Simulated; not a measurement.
# The perfect armchair BP nanoribbon (N = 3, H edges)

What gap, if any, does the armchair BP nanoribbon (N = 3, H edges) have, and how does it change under strain?

Main program and level: unnamed code; DFT PBE, plane waves, PAW; relaxation of a wire's period, in the first sound run; inputs show where later runs differ.

## Step 1: Starting point

The cell holds 10 atoms: 3 B, 3 P and 4 H. Its edges and angles: a = 12.612 Å, b = 7.000 Å, c = 5.580 Å, α = 90.0°, β = 90.0°, γ = 90.0°. Vacuum lies along a and b. The structure's axis is c.

Structure file:

```cif
data_structure
_symmetry_space_group_name_H-M 'P 1'
_symmetry_Int_Tables_number 1
_cell_length_a 12.6120
_cell_length_b 7.0000
_cell_length_c 5.5800
_cell_angle_alpha 90.000
_cell_angle_beta 90.000
_cell_angle_gamma 90.000
_cell_volume 492.62
loop_
_atom_site_label
_atom_site_type_symbol
_atom_site_fract_x
_atom_site_fract_y
_atom_site_fract_z
_atom_site_occupancy
B1 B 0.37227 0.50000 0.00000 1
B2 B 0.62771 0.50000 0.00000 1
P3 P 0.37227 0.50000 0.33333 1
P4 P 0.62771 0.50000 0.33333 1
H5 H 0.27751 0.50000 0.45699 1
H6 H 0.72247 0.50000 0.45699 1
B7 B 0.49999 0.50000 0.50000 1
P8 P 0.49999 0.50000 0.83333 1
H9 H 0.29331 0.50000 0.89695 1
H10 H 0.70668 0.50000 0.89695 1
```

## Step 2: Relaxing the period

Band widths follow the bond lengths, so the wire is relaxed first. The atoms and the third cell vector are free; the box across stays fixed as vacuum. A Fermi-Dirac smearing is set since the result may be a metal. The pressure printed is a third of the stress's trace over the whole box, vacuum included; only the stress along the axis is relaxed.

Contents of input.yaml:

```yaml
crystal:
  lattice:
    - [12.612, 0.0, 0.0]
    - [0.0, 7.0, 0.0]
    - [0.0, 0.0, 5.58]
  atoms:
    - { symbol: B, position: [0.372273633, 0.5, 0.0] }
    - { symbol: B, position: [0.627714047, 0.5, 0.0] }
    - { symbol: P, position: [0.372273633, 0.5, 0.333333333] }
    - { symbol: P, position: [0.627714047, 0.5, 0.333333333] }
    - { symbol: H, position: [0.277513479, 0.5, 0.456989247] }
    - { symbol: H, position: [0.7224742, 0.5, 0.456989247] }
    - { symbol: B, position: [0.49999384, 0.5, 0.5] }
    - { symbol: P, position: [0.49999384, 0.5, 0.833333333] }
    - { symbol: H, position: [0.293306838, 0.5, 0.896953405] }
    - { symbol: H, position: [0.706680842, 0.5, 0.896953405] }
kpoints:
  mp_grid: { grid: [1, 1, 15] }
scf:
  occupations: { method: fermi_dirac, width: 0.05 }
hamiltonian:
  xc: pbe
relax:
  cell: { fix: [a, b, alpha, beta, gamma] }
  max_steps: 45
  f_tol: 0.03
```

Launch:

```bash
$ dft run input.yaml --threads 4 --pin off --max-ram 16384MiB --backend cpu --events-out ev --progress --plain --runs-dir out
```

Numbers of over 12 decimals in the logs are rounded to 6 here.

What it wrote:

```text
Engine: dft, aarch64-unknown-linux-gnu
Pseudopotentials: kind: paw
Pseudopotential: B, paw, valence charge 3, recommended cutoff 420 eV (normal), B.paw
Pseudopotential: P, paw, valence charge 5, recommended cutoff 420 eV (normal), P.paw
Pseudopotential: H, paw, valence charge 1, recommended cutoff 420 eV (normal), H.paw
Functional definition: PBE
  parameter kappa = 0.804
  parameter beta = 0.066725
  exchange = pbe_x(kappa = kappa, mu = beta*pi^2/3)
  correlation = pbe_c(beta = beta)
Crystal: 10 atoms, lattice volume = 492.625 Å³
Basis set: ecut = 420 eV, 9595 PW (Γ), exchange–correlation on 180×96×80 points (8 copies of the dense FFT grid, shifted against one another)
Bands: 24, of which v1, the nominal top of the filled ones, is band 14 counted from 1 (13 counted from 0)
Symmetry: 4 space group operations
Space group: Pmm2 (ITA 25), of the structure as read, at distance tolerance 7.9e-5 Å
k-points: 8 of 15 (time reversal used)
Non-local potential: B, projectors of the file, l = 0: 2, l = 1: 2, l = 2: 1
Non-local potential: P, projectors of the file, l = 0: 2, l = 1: 2, l = 2: 2
Non-local potential: H, projectors of the file, l = 0: 2, l = 1: 1
PAW form: soft (Blöchl's): semilocal exchange-correlation on the pseudo side does not see the compensation charge
PAW one-centre angular grid: B, 110 points (default); XC on 64 Gauss nodes
PAW one-centre angular grid: P, 110 points (default); XC on 64 Gauss nodes
PAW one-centre angular grid: H, 110 points (default); XC on 64 Gauss nodes
Initial density: superposition of atomic densities (neutral atoms: chi_scale 0, normalization atom), corrected by the library's trained network
Initial wavefunctions: pseudopotential atomic-orbital guess
Functional: x = pbe(κ = 0.804, μ = 0.219515), c = pbe(β = 0.066725)
SCF iter   1: F=—  HF=-2797.538483 eV  |F-HF|=—  |Δ(HF+E_count)|=         —  Δρ=1.44e-3  dr2=2.22e-2  ethr=1.77e-3  ⟨swp⟩=9.4  Hψ=1428  notcnv=0  defer=8
preconditioner: auto → Resta (q_TF=auto, 1.692 Å⁻¹)  ε∞=1.8  [insulator: Δε(μ)=1.454 eV  Ē_g=9.926 eV  σ=0.050 eV  W_gap=1.00  n_scr=38 (ndim 8)  ℏωp=8.9 eV  f_vac=0.627  D(μ)=0.00/eV (n_scr^D=0)  ε∞_Penn≈1.8  vacuum switching on, ρ_ref=7.1e-3 e/Å³]
SCF iter   2: F=—  HF=-2797.548459 eV  |F-HF|=—  |Δ(HF+E_count)|=   9.98e-3  Δρ=6.95e-4  dr2=3.94e-3  ethr=7.92e-5  ⟨swp⟩=4.4  Hψ=436  notcnv=0  defer=23
SCF iter   3: F=—  HF=-2797.552206 eV  |F-HF|=—  |Δ(HF+E_count)|=   3.75e-3  Δρ=2.84e-4  dr2=7.96e-4  ethr=1.41e-5  ⟨swp⟩=3.5  Hψ=338  notcnv=0  defer=23
SCF iter   4: F=—  HF=-2797.553218 eV  |F-HF|=—  |Δ(HF+E_count)|=   1.01e-3  Δρ=8.38e-5  dr2=7.64e-5  ethr=2.84e-6  ⟨swp⟩=3.4  Hψ=338  notcnv=0  defer=23
SCF iter   5: F=—  HF=-2797.553165 eV  |F-HF|=—  |Δ(HF+E_count)|=   5.36e-5  Δρ=3.25e-5  dr2=6.79e-6  ethr=2.73e-7  ⟨swp⟩=2.5  Hψ=309  notcnv=0  defer=23
SCF iter   6: F=—  HF=-2797.553175 eV  |F-HF|=—  |Δ(HF+E_count)|=   1.05e-5  Δρ=9.52e-6  dr2=5.27e-7  ethr=2.43e-8  ⟨swp⟩=2.2  Hψ=269  notcnv=0  defer=23
SCF iter   7: F=-2797.553177 eV  HF=-2797.553177 eV  |F-HF|=1.44e-7  |Δ(HF+E_count)|=   1.45e-6  Δρ=2.59e-6  dr2=2.62e-8  ethr=3.57e-10  ⟨swp⟩=6.0  Hψ=675  notcnv=0
SCF 1 converged in 7 iterations: F = -2797.553177 eV  dr2 = 2.62e-8
  greatest PAW one-centre occupation: 0.775 electrons in one spin orbital (limit 2), on the P atom at site 7 (counted from 0), in its partial waves of l = 0
relax step   1: F+E_penalty+E_count = -2797.55317677 eV  Δ(F+E_penalty+E_count) = +0.000e0 eV  max|allowed force component| = 1.430e0 eV/Å  Δτ_max = 0.0000 Å  P = +0.106 GPa  Ω = 492.625 Å³  fix = [a, b, alpha, beta, gamma]  reactions: a +0.238, b +0.229 GPa  (7 SCF iters, dr2 threshold 1.00e-7 eV, accepted)
Crystal: 10 atoms, lattice volume = 496.750 Å³
Basis set: ecut = 420 eV, 9683 PW (Γ), exchange–correlation on 180×96×80 points (8 copies of the dense FFT grid, shifted against one another)
Initial density: handed on by an earlier stage of this run
Initial wavefunctions: those handed on with the density
iter 1 solved again at ethr=1.73e-4 eV; its pass at ethr=3.10e-3 eV (dr2=4.86e-2 eV) is discarded
SCF iter   1: F=—  HF=-2797.743479 eV  |F-HF|=—  |Δ(HF+E_count)|=         —  Δρ=4.14e-3  dr2=4.87e-2  ethr=1.73e-4  ⟨swp⟩=2.9  Hψ=1409  notcnv=0
preconditioner: auto → Resta (q_TF=auto, 1.689 Å⁻¹)  ε∞=1.8  [insulator: Δε(μ)=1.436 eV  Ē_g=9.974 eV  σ=0.050 eV  W_gap=1.00  n_scr=38 (ndim 8)  ℏωp=8.8 eV  f_vac=0.627  D(μ)=0.00/eV (n_scr^D=0)  ε∞_Penn≈1.8  vacuum switching on, ρ_ref=7.2e-3 e/Å³]
SCF iter   2: F=—  HF=-2797.735043 eV  |F-HF|=—  |Δ(HF+E_count)|=   8.44e-3  Δρ=1.93e-3  dr2=1.00e-2  ethr=1.73e-4  ⟨swp⟩=2.2  Hψ=259  notcnv=0
SCF iter   3: F=—  HF=-2797.734566 eV  |F-HF|=—  |Δ(HF+E_count)|=   4.77e-4  Δρ=4.98e-4  dr2=2.71e-3  ethr=3.57e-5  ⟨swp⟩=2.4  Hψ=319  notcnv=0
SCF iter   4: F=—  HF=-2797.733954 eV  |F-HF|=—  |Δ(HF+E_count)|=   6.12e-4  Δρ=1.18e-4  dr2=5.35e-5  ethr=9.68e-6  ⟨swp⟩=2.2  Hψ=269  notcnv=0
SCF iter   5: F=—  HF=-2797.733910 eV  |F-HF|=—  |Δ(HF+E_count)|=   4.42e-5  Δρ=3.47e-5  dr2=1.18e-5  ethr=1.91e-7  ⟨swp⟩=2.5  Hψ=321  notcnv=0
SCF iter   6: F=-2797.733908 eV  HF=-2797.733909 eV  |F-HF|=1.42e-7  |Δ(HF+E_count)|=   1.19e-6  Δρ=8.80e-6  dr2=4.79e-7  ethr=3.57e-9  ⟨swp⟩=4.0  Hψ=792  notcnv=0
SCF 2 converged in 6 iterations: F = -2797.733908 eV  dr2 = 4.79e-7
relax step   2: F+E_penalty+E_count = -2797.73390846 eV  Δ(F+E_penalty+E_count) = -1.807e-1 eV  max|allowed force component| = 4.384e-1 eV/Å  Δτ_max = 0.0682 Å  P = +0.015 GPa  Ω = 496.750 Å³  energy of the carried Pulay correction = -8.753e-4 eV  fix = [a, b, alpha, beta, gamma]  reactions: a +0.116, b +0.220 GPa  (6 SCF iters, dr2 threshold 1.00e-6 eV, accepted)
Crystal: 10 atoms, lattice volume = 497.029 Å³
Basis set: ecut = 420 eV, 9691 PW (Γ), exchange–correlation on 180×96×80 points (8 copies of the dense FFT grid, shifted against one another)
iter 1 solved again at ethr=3.26e-5 eV; its pass at ethr=3.10e-3 eV (dr2=9.14e-3 eV) is discarded
SCF iter   1: F=—  HF=-2797.755816 eV  |F-HF|=—  |Δ(HF+E_count)|=         —  Δρ=1.57e-3  dr2=1.07e-2  ethr=3.26e-5  ⟨swp⟩=3.8  Hψ=1215  notcnv=0
preconditioner: auto → Resta (q_TF=auto, 1.689 Å⁻¹)  ε∞=1.8  [insulator: Δε(μ)=1.444 eV  Ē_g=9.996 eV  σ=0.050 eV  W_gap=1.00  n_scr=38 (ndim 8)  ℏωp=8.8 eV  f_vac=0.625  D(μ)=0.00/eV (n_scr^D=0)  ε∞_Penn≈1.8  vacuum switching on, ρ_ref=7.2e-3 e/Å³]
SCF iter   2: F=—  HF=-2797.753470 eV  |F-HF|=—  |Δ(HF+E_count)|=   2.35e-3  Δρ=6.03e-4  dr2=1.11e-3  ethr=3.26e-5  ⟨swp⟩=2.2  Hψ=281  notcnv=0
SCF iter   3: F=—  HF=-2797.753355 eV  |F-HF|=—  |Δ(HF+E_count)|=   1.15e-4  Δρ=2.75e-4  dr2=2.13e-4  ethr=3.98e-6  ⟨swp⟩=2.5  Hψ=278  notcnv=0
SCF iter   4: F=—  HF=-2797.753293 eV  |F-HF|=—  |Δ(HF+E_count)|=   6.14e-5  Δρ=6.19e-5  dr2=3.24e-5  ethr=7.60e-7  ⟨swp⟩=2.9  Hψ=300  notcnv=0
SCF iter   5: F=—  HF=-2797.753288 eV  |F-HF|=—  |Δ(HF+E_count)|=   5.45e-6  Δρ=1.54e-5  dr2=1.24e-6  ethr=1.16e-7  ⟨swp⟩=2.4  Hψ=278  notcnv=0
SCF iter   6: F=-2797.753288 eV  HF=-2797.753288 eV  |F-HF|=5.97e-8  |Δ(HF+E_count)|=   3.29e-7  Δρ=4.75e-6  dr2=1.84e-7  ethr=3.57e-9  ⟨swp⟩=5.0  Hψ=632  notcnv=0
SCF 3 converged in 6 iterations: F = -2797.753288 eV  dr2 = 1.84e-7
relax step   3: F+E_penalty+E_count = -2797.75328822 eV  Δ(F+E_penalty+E_count) = -1.938e-2 eV  max|allowed force component| = 7.490e-2 eV/Å  Δτ_max = 0.0193 Å  P = +0.052 GPa  Ω = 497.029 Å³  energy of the carried Pulay correction = -9.343e-4 eV  fix = [a, b, alpha, beta, gamma]  reactions: a -0.011, b +0.217 GPa  (6 SCF iters, dr2 threshold 1.00e-6 eV, accepted)
[...]
relax step   4: F+E_penalty+E_count = -2797.75366431 eV  Δ(F+E_penalty+E_count) = -3.761e-4 eV  max|allowed force component| = 1.056e-2 eV/Å  Δτ_max = 0.0034 Å  P = +0.074 GPa  Ω = 496.908 Å³  energy of the carried Pulay correction = -9.088e-4 eV  fix = [a, b, alpha, beta, gamma]  reactions: a +0.001, b +0.216 GPa  (5 SCF iters, dr2 threshold 3.51e-7 eV, accepted)
Initial wavefunctions: pseudopotential atomic-orbital guess (no wavefunctions were taken with the density)
iter 1 solved again at ethr=1.55e-6 eV; its pass at ethr=3.10e-3 eV (dr2=4.34e-4 eV) is discarded
SCF iter   1: F=—  HF=-2797.753873 eV  |F-HF|=—  |Δ(HF+E_count)|=         —  Δρ=3.59e-5  dr2=2.78e-7  ethr=1.55e-6  ⟨swp⟩=4.0  Hψ=2023  notcnv=0
eigensolver tolerance schedule: the retry pair's looser diagonalisation over-reported the residual by 1560.08 of it (diagonalisation noise at 3.55 of the residual, at the tolerance the schedule requests for it); recorded, not acted on — ethr = c·dr2/N_el stays at c = 1.0e-1
preconditioner: auto → Resta (q_TF=auto, 1.689 Å⁻¹)  ε∞=1.8  [insulator: Δε(μ)=1.457 eV  Ē_g=9.998 eV  σ=0.050 eV  W_gap=1.00  n_scr=38 (ndim 8)  ℏωp=8.8 eV  f_vac=0.625  D(μ)=0.00/eV (n_scr^D=0)  ε∞_Penn≈1.8  vacuum switching on, ρ_ref=7.2e-3 e/Å³]
SCF iter   2: F=—  HF=-2797.754347 eV  |F-HF|=—  |Δ(HF+E_count)|=   4.74e-4  Δρ=1.80e-5  dr2=6.59e-8  ethr=9.92e-10  ⟨swp⟩=3.4  Hψ=405  notcnv=0
SCF iter   3: F=—  HF=-2797.754591 eV  |F-HF|=—  |Δ(HF+E_count)|=   2.44e-4  Δρ=4.87e-6  dr2=1.27e-8  ethr=2.36e-10  ⟨swp⟩=2.0  Hψ=304  notcnv=0
SCF iter   4: F=—  HF=-2797.754624 eV  |F-HF|=—  |Δ(HF+E_count)|=   3.25e-5  Δρ=6.68e-7  dr2=8.50e-10  ethr=4.52e-11  ⟨swp⟩=2.0  Hψ=296  notcnv=0
SCF iter   5: F=—  HF=-2797.754624 eV  |F-HF|=—  |Δ(HF+E_count)|=   6.17e-7  Δρ=1.34e-7  dr2=1.19e-10  ethr=3.04e-12  ⟨swp⟩=3.5  Hψ=360  notcnv=0
SCF iter   6: F=-2797.754624 eV  HF=-2797.754624 eV  |F-HF|=1.93e-9  |Δ(HF+E_count)|=   1.64e-9  Δρ=4.50e-8  dr2=1.60e-11  ethr=1.00e-12  ⟨swp⟩=5.5  Hψ=644  notcnv=0
SCF 5 converged in 6 iterations: F = -2797.754624 eV  dr2 = 1.60e-11
relax step   5: F+E_penalty+E_count = -2797.75462423 eV  Δ(F+E_penalty+E_count) = -9.599e-4 eV  max|allowed force component| = 1.075e-2 eV/Å  Δτ_max = 0.0000 Å  P = +0.075 GPa  Ω = 496.908 Å³  fix = [a, b, alpha, beta, gamma]  reactions: a -0.001, b +0.216 GPa  stress off target by 1.00e-2 GPa on what of the cell is left free  SCF on the basis re-selected at this cell (its energy is not comparable with the rows above)  (6 SCF iters)
basis re-selected at this cell: Δ(F+E_penalty+E_count) = -9.599e-4 eV, ΔP = +0.001 GPa vs the last step (what re-selecting the basis moved, of the pressure what is left beyond the Pulay correction that the steps carried, after the strain that the cell walked since its last selection, with what the two solves' SCF thresholds leave and, on support functions, any second-order correction that the steps lacked; it is no m [...]
SCF converged after 6 iterations
Free energy (F): -2797.754624 eV
Harris-Foulkes:  -2797.754624 eV  (|F-HF|=1.93e-9)
Internal energy: -2797.754624 eV  (E = F + TS)
E sigma→0 (E₀):  -2797.754624 eV
Entropy (-TS):   -0.000000 eV (-0.000 meV/atom)
Fermi energy:    -2.230451 eV
--- Per-component energies (eV) ---
  E_band       = -239.022225
  E_kinetic    = 407.637238
  E_local      = -2612.024471  (includes V_loc(G=0)·N_el)
  E_nonlocal   = 144.876367
  E_hartree    = 1095.997204
  E_xc         = -313.368061
  E_vxc        = -337.759054  (∫ρ·V_xc dr)
  E_paw        = -1946.530893  (= ΣΔE_a)
  E_vpaw       = -33.741703  (= ΣTr[D̂ρ^β])
  E_aug_tail   = -0.005048  (compensation charges beyond the density's cutoff)
  E_ewald      = 425.663039
  E_smearing   = -0.000000  (= −TS)
  E_closure    = -0.000000  (closes the sum)
  Σ components = -2797.754624   (vs F -2797.754624, Δ=0.00e0)
--- Forces (eV/Å), atoms counted from 1 ---
  atom   1  B      0.00433655    -0.00000000    -0.01075176
  atom   2  B     -0.00433655    -0.00000000    -0.01075176
  atom   3  P     -0.00251941     0.00000000     0.00871597
  atom   4  P      0.00251941     0.00000000     0.00871597
  atom   5  H      0.00171826     0.00000000    -0.00291450
  atom   6  H     -0.00171826     0.00000000    -0.00291450
  atom   7  B      0.00000000     0.00000000    -0.00380673
  atom   8  P     -0.00000000    -0.00000000     0.00439849
  atom   9  H     -0.00114657    -0.00000000     0.00465226
  atom  10  H      0.00114657    -0.00000000     0.00465226
  max |Σ_I F_I| component: 4.33e-6 eV/Å
--- Stress (GPa, compression-positive) ---
       -0.001019      -0.000000      -0.000000
       -0.000000       0.216055       0.000000
       -0.000000       0.000000       0.009998
  P = ⅓ Tr σ = 0.0750 GPa (0.750 kbar)
--- Relaxed structure (4 steps of the walk, 4 accepted, 1 SCFs on fresh bases) ---
  F+E_penalty+E_count = -2797.75462423 eV   max|allowed force component| = 1.075e-2 eV/Å   (the final SCF, on the basis selected at the relaxed cell)
  cell:  # Å, volume = 496.9085 Å³
    - [12.612, 0.0, 0.0]
    - [0.0, 7.0, 0.0]
    - [0.0, 0.0, 5.628522]
  atoms:
    - { symbol: B, position: [0.372912, 0.5, 0.00207916] }
    - { symbol: B, position: [0.627088, 0.5, 0.00207916] }
    - { symbol: P, position: [0.378176, 0.5, 0.325575] }
    - { symbol: P, position: [0.621824, 0.5, 0.325575] }
    - { symbol: H, position: [0.281455, 0.5, 0.451218] }
    - { symbol: H, position: [0.718545, 0.5, 0.451218] }
    - { symbol: B, position: [0.500000, 0.5, 0.505648] }
    - { symbol: P, position: [0.500000, 0.5, 0.839457] }
    - { symbol: H, position: [0.289162, 0.5, 0.902518] }
    - { symbol: H, position: [0.710838, 0.5, 0.902518] }
```

Wall time 13 s (4 threads of Arm Neoverse V1, shared host); peak memory 0.69 GiB; 46 s of CPU time.

The steps of the relaxation:

```
step  energy less that of the first step (eV)  largest force component (eV/Å)  pressure (GPa)  volume (Å³)
   1                                   0.0000                          1.4300            0.11       492.62
   2                                  -0.1807                          0.4384            0.01       496.75
   3                                  -0.2001                          0.0749            0.05       497.03
   4                                  -0.2005                          0.0106            0.07       496.91
  5*                                  -0.2014                          0.0108            0.08       496.91
```

Relaxation steps marked * repeat the geometry before them on a plane-wave basis chosen anew for their cell, so energy and pressure can jump there.

The run keeps the 4 symmetry operations that it works with, so distortions that break them were not tested.

```
cell as run  before  after  change
      c (Å)   5.580  5.629  +0.9 %
```

The atoms that moved most (Å, along periodic axes as changes of fractional coordinates times the final cell, across vacuum about the mean position):

```
atom      dx     dy      dz  length
  P4  -0.074  0.000  -0.044   0.086
  P3   0.074  0.000  -0.044   0.086
  H9  -0.052  0.000   0.031   0.061
 H10   0.052  0.000   0.031   0.061
  H5   0.050  0.000  -0.032   0.059
  H6  -0.050  0.000  -0.032   0.059
  P8   0.000  0.000   0.034   0.034
  B7   0.000  0.000   0.032   0.032
```

Numbers from this step:

* cell length along the wire: 5.629 Å

The cell's length comes to 5.629 Å with spin left out.

## Step 3: The perfect wire

This step: DFT PBE, plane waves, PAW; bands of a perfect wire.

At the relaxed period the bands are computed along the axis; those that cross an energy going forward count the channels that a perfect wire would open there.

Contents of input.yaml:

```yaml
crystal:
  lattice:
    - [12.612, 0.0, 0.0]
    - [0.0, 7.0, 0.0]
    - [0.0, 0.0, 5.6285223149]
  atoms:
    - { symbol: B, position: [0.372911681, 0.5, 0.002079164] }
    - { symbol: B, position: [0.627088319, 0.5, 0.002079164] }
    - { symbol: P, position: [0.378175616, 0.5, 0.32557481] }
    - { symbol: P, position: [0.621824384, 0.5, 0.32557481] }
    - { symbol: H, position: [0.281455133, 0.5, 0.451218403] }
    - { symbol: H, position: [0.718544867, 0.5, 0.451218403] }
    - { symbol: B, position: [0.5, 0.5, 0.505647872] }
    - { symbol: P, position: [0.5, 0.5, 0.839457499] }
    - { symbol: H, position: [0.289161723, 0.5, 0.902517589] }
    - { symbol: H, position: [0.710838277, 0.5, 0.902517589] }
kpoints:
  mp_grid: { grid: [1, 1, 15] }
  band_path: { path: ["Γ", Z], npoints: 90 }
scf:
  occupations: { method: fermi_dirac, width: 0.05 }
hamiltonian:
  xc: pbe
output:
  dos: { e_range: [-5, 4] }
  write_potential: true
  write_density: true
  volumetric_format: npy
```

What it wrote:

```text
[...]
Crystal: 10 atoms, lattice volume = 496.908 Å³
Basis set: ecut = 420 eV, 9683 PW (Γ)
Bands: 24, of which v1, the nominal top of the filled ones, is band 14 counted from 1 (13 counted from 0)
Symmetry: 4 space group operations
[...]
k-points: 8 of 15 (time reversal used)
[...]
SCF iter   1: F=—  HF=-2797.739051 eV  |F-HF|=—  |Δ(HF+E_count)|=         —  Δρ=1.35e-3  dr2=1.96e-2  ethr=1.77e-3  ⟨swp⟩=10.0  Hψ=1463  notcnv=0  defer=6
[...]
SCF iter   7: F=-2797.754627 eV  HF=-2797.754627 eV  |F-HF|=2.14e-7  |Δ(HF+E_count)|=   1.69e-6  Δρ=2.68e-6  dr2=2.36e-8  ethr=3.57e-10  ⟨swp⟩=14.8  Hψ=1108  notcnv=0
SCF 1 converged in 7 iterations: F = -2797.754627 eV  dr2 = 2.36e-8
[...]
NSCF: frozen V_eff on 91 k-points
WARN: The output density's exchange-correlation potential varies sharply where the density is thin. Do not read a vacuum level from v_tot or v_xc, or from such a field of the output density. On a cell that repeats whose density bears no net charge and no dipole along the vacuum's axis use v_es (v_loc + v_h of the components); under efield.dipole_correction with no amplitude use v_es + v_field, which holds any externa [...]
SCF converged after 7 iterations
Free energy (F): -2797.754627 eV
[...]
Internal energy: -2797.754627 eV  (E = F + TS)
E sigma→0 (E₀):  -2797.754627 eV
Entropy (-TS):   -0.000000 eV (-0.000 meV/atom)
Fermi energy:    -2.230392 eV
[...]
--- Band table (eV; the first three rows and the last of 8) ---
  k-point 0: bands = [... 10 lower, -5.4126, -5.3984, -3.9450, -2.9597, -1.5027, 0.0036, 0.6770, 1.1008, ... 6 higher]
  k-point 1: bands = [... 10 lower, -5.4342, -5.4100, -3.9390, -3.0718, -1.3806, -0.0289, 0.6750, 1.1142, ... 6 higher]
  k-point 2: bands = [... 10 lower, -5.4960, -5.4538, -3.9219, -3.3333, -1.0893, -0.1183, 0.6603, 1.1543, ... 6 higher]
  k-point 7: bands = [... 10 lower, -6.0254, -5.2140, -4.7926, -3.7955, -0.6488, 0.5934, 0.7063, 0.9651, ... 6 higher]
```

The job ended after 18 s (4 threads; peak memory 0.94 GiB).

In the SCF lines HF is the Harris–Foulkes energy and dr2 the Hartree energy of the density residual, in eV; the loop may stop once dr2 is under the threshold and the program's other checks hold. Hψ counts applications of the Hamiltonian.

This step gave:

```
band gap : 1.457 eV
```

The electronic bands at the labelled points (eV, zero at the Fermi level):

```
  point  band 11  band 12  band 13  band 14  band 15  band 16  band 17  band 18
      Γ    -3.18    -3.17    -1.71    -0.73     0.73     2.23     2.91     3.33
halfway    -3.44    -3.44    -1.66    -1.64     1.79     1.88     2.81     3.53
      Z    -3.82    -2.95    -2.61    -1.56     1.58     2.83     2.99     3.18
```

The gap is 1.46 eV, with spin left out.

The path shows a direct gap of 1.46 eV (valence top at Γ, conduction bottom at Γ).

(Continued in part 2 of 3.)

[Logs are printed without paths, hosts, clocks, repeated set-up lines and the standing remarks that a program may print on its own settings, such as how far it seeks lower states.]

[Hosts, paths, dates, database ids (printed as entryN), source tags and the programs' standing remarks are cut or masked in the printed files.]
